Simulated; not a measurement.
# The 1T-SnS2 bilayer (AA) between two gates, part 3 of 3

How do the bands of the 1T-SnS2 bilayer (AA) follow a displacement field between two gates?

Plane-wave DFT, PBE-D3(BJ), built-in PAW (set soft_1); PAW set soft_1.

So far, gap along the path (eV): step 3 (gated layer, displacement field 0) 1.52; step 4 (displacement field 0.905 V/nm) 1.49; step 5 (displacement field 1.81 V/nm) 1.44; step 6 (displacement field 2.71 V/nm) 1.38.

### 7. Gated layer, displacement field 3.62 V/nm

Contents of input.yaml:

```yaml
crystal:
  lattice:
    - [3.6673458675, 0.0, 0.0]
    - [-1.8336729338, 3.1760146857, 0.0]
    - [0.0, 0.0, 45.3772791194]
  atoms:
    - { symbol: S, position: [0.6666666667, 0.3333333333, 0.4032855287] }
    - { symbol: Sn, position: [0.0, 0.0, 0.4359573177] }
    - { symbol: S, position: [0.3333333333, 0.6666666667, 0.4685756706] }
    - { symbol: S, position: [0.6666666667, 0.3333333333, 0.5314243294] }
    - { symbol: Sn, position: [0.0, 0.0, 0.5640426823] }
    - { symbol: S, position: [0.3333333333, 0.6666666667, 0.5967144713] }
  periodic: [true, true, false]
  symmetry: { detect: true }
kpoints:
  mp_grid: { grid: [24, 24, 1] }
  band_path:
    path: [[0, 0, 0], [0.5, 0, 0], [0.33333333, 0.33333333, 0], [0, 0, 0]]
    npoints: 16
hamiltonian:
  xc: pbe
  dispersion: d3bj
  pseudopotentials: { kind: paw, paw: { folder: soft_1 } }
scf:
  occupations: { method: fermi_dirac, width: 0.02585 }
  convergence: { dr2_threshold: 1.0e-10 }
output:
  forces: true
  eigenvalues: true
  dos: { projected: true, e_range: [-3, 3], de: 0.01 }
  write_potential: true
  write_density: true
  volumetric_format: npy
  elf: true
external_charges:
  - { charge: 0, barrier: 10, axis: 3, height: 30.577, sigma: 0.25 }
  - { charge: -0.023295, axis: 3, height: 32.077, sigma: 0.5 }
  - { charge: 0, barrier: 10, axis: 3, height: 14.8, sigma: 0.25 }
  - { charge: 0.023295, axis: 3, height: 13.3, sigma: 0.5 }
```

The run is started by

```sh
dft run input.yaml --threads 4 --pin off --max-ram 8192MiB --backend cpu --events-out ev --progress --plain --runs-dir out
```

Numbers of over 12 decimals in the logs are rounded to 6 here.

The log of the run:

```text
[...]
Crystal: 6 atoms, lattice volume = 528.534 Å³
Basis set: ecut = 420 eV, 10279 PW (Γ), exchange–correlation on 50×50×640 points (8 copies of the dense FFT grid, shifted against one another)
Bands: 32, of which v1, the nominal top of the filled ones, is band 26 counted from 1 (25 counted from 0)
Symmetry: 6 space group operations
k-points: 61 of 576 (time reversal used)
[...]
--- Band table (eV; the first three rows and the last of 61) ---
  k-point 0: bands = [... 22 lower, -7.0225, -7.0225, -6.7085, -6.7085, -4.5754, -3.8515, -3.0780, -2.7642, ... 2 higher]
  k-point 1: bands = [... 22 lower, -7.0172, -7.0054, -6.7804, -6.6824, -4.4660, -3.8046, -2.9649, -2.6493, ... 2 higher]
  k-point 2: bands = [... 22 lower, -7.0449, -6.9693, -6.9198, -6.6405, -4.2217, -3.7110, -2.6841, -2.3653, ... 2 higher]
  k-point 60: bands = [... 22 lower, -7.7730, -7.7546, -7.1269, -7.0655, -4.4492, -3.8057, -1.0400, -0.9732, ... 2 higher]
[key lines of the parts left out:]
SCF converged after 16 iterations
Free energy (F): -15660.672749 eV
Fermi energy:    -5.942615 eV
```

It took 56 s on 4 threads of Intel Xeon Platinum 8488C (Sapphire Rapids), shared host; peak memory 1.3 GiB; 3.6 min of CPU time.

The gap, the smaller of path and mesh, is 1.312 eV.

### 8. Gated layer, displacement field -1.81 V/nm

input.yaml, as its differences from that of step 7:

```diff
@@ -36,4 +36,4 @@
   - { charge: 0, barrier: 10, axis: 3, height: 30.577, sigma: 0.25 }
-  - { charge: -0.023295, axis: 3, height: 32.077, sigma: 0.5 }
+  - { charge: 0.011648, axis: 3, height: 32.077, sigma: 0.5 }
   - { charge: 0, barrier: 10, axis: 3, height: 14.8, sigma: 0.25 }
-  - { charge: 0.023295, axis: 3, height: 13.3, sigma: 0.5 }
+  - { charge: -0.011648, axis: 3, height: 13.3, sigma: 0.5 }
```

The log of the run:

```text
[...]
Crystal: 6 atoms, lattice volume = 528.534 Å³
Basis set: ecut = 420 eV, 10279 PW (Γ), exchange–correlation on 50×50×640 points (8 copies of the dense FFT grid, shifted against one another)
Bands: 32, of which v1, the nominal top of the filled ones, is band 26 counted from 1 (25 counted from 0)
Symmetry: 6 space group operations
k-points: 61 of 576 (time reversal used)
[...]
--- Band table (eV; the first three rows and the last of 61) ---
  k-point 0: bands = [... 22 lower, -6.9566, -6.9566, -6.7813, -6.7813, -4.5429, -3.8736, -2.9977, -2.8369, ... 2 higher]
  k-point 1: bands = [... 22 lower, -7.0071, -6.9318, -6.8510, -6.7543, -4.4304, -3.8299, -2.8843, -2.7219, ... 2 higher]
  k-point 2: bands = [... 22 lower, -7.1023, -6.9398, -6.8934, -6.7106, -4.1757, -3.7469, -2.6033, -2.4376, ... 2 higher]
  k-point 60: bands = [... 22 lower, -7.7336, -7.7255, -7.1379, -7.1061, -4.4131, -3.8322, -0.9939, -0.9591, ... 2 higher]
[key lines of the parts left out:]
SCF converged after 16 iterations
Free energy (F): -15660.699634 eV
Fermi energy:    -5.940992 eV
```

Elapsed: 58 s, on 4 threads; peak memory 1.3 GiB; 3.7 min of CPU time.

The density of states has structure finer than the step of the table below, so its rows give means over 0.1 eV, whole bins alone (the curve runs from -3 to 2.7 eV). Peaks (eV: height): -2.62: 6.98, -1.57: 12.0, -1.17: 12.6, -1.08: 14.1, -0.94: 10.4, -0.82: 16.1, 1.54: 7.78.

Table of density of states by energy, zero at the Fermi level of the run, which the smearing sets inside the gap; means over each step:

```csv
energy (eV),density of states (states/eV a cell)
-2.9,4.32
-2.8,3.93
-2.7,4.25
-2.6,4.71
-2.5,3.21
-2.4,2.75
-2.3,2.58
-2.2,2.68
-2.1,3.69
-2.0,3.97
-1.9,4.27
-1.8,3.32
-1.7,5.92
-1.6,9.96
-1.5,6.18
-1.4,3.49
-1.3,7.82
-1.2,11.0
-1.1,10.6
-1.0,9.68
-0.9,5.73
-0.8,5.94
-0.7,0.109
-0.6,0
-0.5,0
-0.4,0
-0.3,0
-0.2,0
-0.1,0
0.0,0
0.1,0
0.2,0
0.3,0
0.4,0
0.5,0
0.6,0
0.7,0.212
0.8,0.765
0.9,0.898
1.0,1.57
1.1,1.65
1.2,1.79
1.3,1.98
1.4,2.25
1.5,3.72
1.6,3.91
1.7,3.06
1.8,3.00
1.9,3.38
2.0,5.05
2.1,2.86
2.2,2.62
2.3,0.897
2.4,0
```

The gap, the smaller of path and mesh, is 1.444 eV.

### 9. The series together

This step: plane-wave DFT, PBE-D3(BJ), built-in PAW (set soft_1); response to a displacement field between two gates; PAW set soft_1.

The potential behind each gate is read from every run and counted from the uncharged case.

Numbers from this step:

| Property | Result |
| --- | --- |
| electrostatic distance between the gates | 9.068 Å |
| geometric distance between the gates | 18.78 Å |

Electron's potential behind the upper gate less behind the lower, less the value without field. The step of the electron's potential energy between the gates by displacement field D/eps0:

| displacement field D/eps0 (V/nm) | step of the electron's potential energy between the gates (eV) |
| --- | --- |
| -1.81 | -1.64 |
| 0.00 | 0 |
| 0.90 | 0.821 |
| 1.81 | 1.64 |
| 2.71 | 2.46 |
| 3.62 | 3.28 |

The smaller of the gaps on the path and on the k-mesh, counted as 0 under 0.03 eV. The gap by displacement field D/eps0:

```
displacement field D/eps0 (V/nm)  gap (eV)
                           -1.81      1.44
                            0.00      1.52
                            0.90      1.49
                            1.81      1.44
                            2.71      1.38
                            3.62      1.31
```

By hand: 3.62 V/nm over the 18.78 Å between the sheets would give 6.80 V in vacuum; the run has 3.28 V, as over 9.07 Å.

### 10. The same run with other settings

This step: plane-wave DFT, PBE-D3(BJ), built-in PAW.

An input spoilt on purpose, to show how the run answers: it repeats the earlier run at 0.905 V/nm with crystal.lattice to [[2.93387669, 0.0, -0.0], [-1.46693835, 2.54081175, -0.0], [0.0, 0.0, 36.3018233]], and scf.max_iter set to 50.

The cell differs from the one that the last finished run ended in (a 3.667 → 2.934 Å, b 3.667 → 2.934 Å, c 45.377 → 36.302 Å).

input.yaml, as its differences from that of step 8:

```diff
@@ -2,5 +2,5 @@
   lattice:
-    - [3.6673458675, 0.0, 0.0]
-    - [-1.8336729338, 3.1760146857, 0.0]
-    - [0.0, 0.0, 45.3772791194]
+    - [2.93387669, 0.0, 0.0]
+    - [-1.46693835, 2.54081175, 0.0]
+    - [0.0, 0.0, 36.3018233]
   atoms:
@@ -26,2 +26,3 @@
   convergence: { dr2_threshold: 1.0e-10 }
+  max_iter: 50
 output:
@@ -29,3 +30,2 @@
   eigenvalues: true
-  dos: { projected: true, e_range: [-3, 3], de: 0.01 }
   write_potential: true
@@ -33,7 +33,6 @@
   volumetric_format: npy
-  elf: true
 external_charges:
   - { charge: 0, barrier: 10, axis: 3, height: 30.577, sigma: 0.25 }
-  - { charge: 0.011648, axis: 3, height: 32.077, sigma: 0.5 }
+  - { charge: -0.005824, axis: 3, height: 32.077, sigma: 0.5 }
   - { charge: 0, barrier: 10, axis: 3, height: 14.8, sigma: 0.25 }
-  - { charge: -0.011648, axis: 3, height: 13.3, sigma: 0.5 }
+  - { charge: 0.005824, axis: 3, height: 13.3, sigma: 0.5 }
```

The log of the run:

```text
Error: external_charges (a charge that the atoms' files do not serve) (external_charges[3], a sheet, lies 1.34 Å from atom 0 (S), within 1.32 Å plus six of its widths, and a PAW file's own terms there do not include the sheet; place the sheet farther away) — an external charge that reaches too far into the augmentation sphere of an atom on a fully relativistic file, on a PAW file that does not hold its frozen core, l [...]
crystal.periodic: the vector that does not repeat, 0.000° off the slab's normal and 36.302 Å along it as the deck builds it, stands along the normal, 37.844 Å long
```

Wall time 0.08 s (4 threads); peak memory 0.077 GiB.

The input was rejected at the start.

The program's message: “Error: external_charges (a charge that the atoms' files do not serve) (external_charges[3], a sheet, lies 1.34 Å from atom 0 (S), within 1.32 Å plus six of its widths, and a PAW file's own terms there …”

The fault put into the input: a lattice far too small.

### 11. Varying the input

This step: plane-wave DFT, PBE-D3(BJ), built-in PAW (set soft_1).

An input spoilt on purpose, to show how the run answers: it repeats the earlier run at 0.905 V/nm with basis.ecutwfc to 20 eV, and scf.max_iter set to 100.

input.yaml, as its differences from that of step 10:

```diff
@@ -2,5 +2,5 @@
   lattice:
-    - [2.93387669, 0.0, 0.0]
-    - [-1.46693835, 2.54081175, 0.0]
-    - [0.0, 0.0, 36.3018233]
+    - [3.6673458675, 0.0, 0.0]
+    - [-1.8336729338, 3.1760146857, 0.0]
+    - [0.0, 0.0, 45.3772791194]
   atoms:
@@ -26,3 +26,3 @@
   convergence: { dr2_threshold: 1.0e-10 }
-  max_iter: 50
+  max_iter: 100
 output:
@@ -38 +38,3 @@
   - { charge: 0.005824, axis: 3, height: 13.3, sigma: 0.5 }
+basis:
+  ecutwfc: "20 eV"
```

The log of the run:

```text
Warning: basis.ecutwfc = 20 eV is below the records' recommended 420 eV, and the density's cutoff is lower with it unless basis.ecutrho_ratio is high enough to keep the records' density cutoff: compare with a run at a higher cutoff
Warning: basis.ecutrho_ratio = 20 (ecutrho = 400 eV), auto-derived: the least that external_charges[].sigma needs
basis.ecutrho_ratio = 20 (ecutrho = 400 eV), auto-derived: the least that external_charges[].sigma needs
[...]
Crystal: 6 atoms, lattice volume = 528.534 Å³
Basis set: ecut = 20 eV, 135 PW (Γ), exchange–correlation on 24×24×300 points (8 copies of the dense FFT grid, shifted against one another)
Bands: 32, of which v1, the nominal top of the filled ones, is band 26 counted from 1 (25 counted from 0)
Symmetry: 6 space group operations
k-points: 61 of 576 (time reversal used)
[...]
SCF iter   1: F=—  HF=-14932.481027 eV  |F-HF|=—  |Δ(HF+E_count)|=         —  Δρ=4.15e-1  dr2=1.92e3  ethr=3.10e-3  ⟨swp⟩=1.9  Hψ=7060  notcnv=0
[...]
SCF iter   2: F=—  HF=-13943.622965 eV  |F-HF|=—  |Δ(HF+E_count)|=    9.89e2  Δρ=1.13e-1  dr2=5.31e2  ethr=3.10e-3  ⟨swp⟩=1.0  Hψ=14597  notcnv=0
automatic band count: the SCF goes on with 38 bands, as 32 were too few: the levels above may hold too much charge
SCF iter   3: F=—  HF=-13648.419757 eV  |F-HF|=—  |Δ(HF+E_count)|=    2.95e2  Δρ=3.32e-2  dr2=1.18e2  ethr=3.10e-3  ⟨swp⟩=5.5  Hψ=7650  notcnv=0  defer=344
[...]
SCF iter  13: F=-13571.670906 eV  HF=-13571.670906 eV  |F-HF|=1.02e-10  |Δ(HF+E_count)|=  2.00e-10  Δρ=2.06e-8  dr2=4.82e-11  ethr=1.00e-12  ⟨swp⟩=43.1  Hψ=37536  notcnv=0
the search or the solves at the SCF's close seem to have found levels that the self-consistency loop had missed (the run counts 7). By its estimate they hold under 1e-12 electrons; where the run keeps them, the occupations were computed again with them
SCF 1 converged in 13 iterations: F = -13571.670906 eV  dr2 = 4.82e-11
[...]
SCF converged after 13 iterations
Free energy (F): -13571.670906 eV
[...]
Internal energy: -13571.669442 eV  (E = F + TS)
E sigma→0 (E₀):  -13571.670174 eV
Entropy (-TS):   -0.001465 eV (-0.244 meV/atom)
Fermi energy:    -44.689200 eV
[...]
--- Forces (eV/Å), atoms and charges each counted from 1 ---
  atom   1  S      0.00000000    -0.00000000  -214.88840309
  atom   2  Sn    -0.00000000     0.00000000     9.61017428
  atom   3  S     -0.00000000     0.00000000   214.96527953
  atom   4  S      0.00000000    -0.00000000  -214.98626784
  atom   5  Sn     0.00000000    -0.00000000    -9.60660031
  atom   6  S     -0.00000000     0.00000000   214.96400156
  external charge   1     0.00000000     0.00000000     0.94748211
  external charge   2     0.00000000     0.00000000    -0.02643607
  external charge   3     0.00000000     0.00000000    -0.95222022
  external charge   4     0.00000000     0.00000000    -0.02702085
  max |Σ_I F_I| component, the external charges' with the atoms': 1.09e-5 eV/Å
--- Band table (eV; the first three rows and the last of 61) ---
  k-point 0: bands = [... 22 lower, -65.4861, -65.4861, -65.0905, -65.0905, -64.3714, -64.3714, -62.5803, -61.4788, ... 8 higher]
  k-point 1: bands = [... 22 lower, -65.8886, -65.7253, -64.0440, -63.9176, -62.0838, -59.1331, -58.5683, -47.6651, ... 8 higher]
  k-point 2: bands = [... 22 lower, -67.7389, -66.7721, -63.3907, -62.9295, -60.7538, -59.2110, -52.0705, -47.9944, ... 8 higher]
  k-point 60: bands = [... 22 lower, -54.4193, -52.4717, -37.0406, -37.0387, -36.7796, -23.3277, -23.3231, -23.2476, ... 8 higher]
```

Run time: 2.7 s. Hardware: 4 threads; peak memory 0.3 GiB.

```csv
quantity,this run,earlier run,difference
"potential beyond the upper barrier and gate, less the barrier, from the Fermi level (eV)",37.00,6.351,31
```

It moves by +30.6 eV.

The fault (a cutoff far too low) shows in the results, which are not taken further.

### 12. Summary of results

| Quantity | Value |
| --- | --- |
| gap with uncharged gates | 1.52 eV |
| electrostatic distance between the gates | 9.07 Å |
| geometric distance between the gates | 18.8 Å |
| gap at 3.62 V/nm | 1.31 eV |

**Reading.** The gap goes from 1.52 to 1.31 eV at 3.6 V/nm. The layers screen the field: the voltage is that of a vacuum gap 9.7 Å narrower than the real distance. The gates are charged sheets behind model barriers, not atoms. Gaps are the smaller of those on the path and on the mesh; band edges between these points would make them smaller still. Spin-orbit coupling is left out, which matters for the bands of elements this heavy.

[Logs are printed without paths, hosts, clocks, repeated set-up lines and the standing remarks that a program may print on its own settings, such as how far it seeks lower states.]

[Hosts, paths, dates, database ids (printed as entryN), source tags and the programs' standing remarks are cut or masked in the printed files.]

[Maps of the electrostatic potential energy from the program leave out the sawtooth potential of an applied field or a dipole correction, so their vacuum need not be flat; planar profiles and work functions include it.]

[The density of states shown here was stored with 400 of the rows of the run's finer table, so its peaks can read low, often by over a quarter, or be missed, and its means over a window can be off by a tenth or more.]
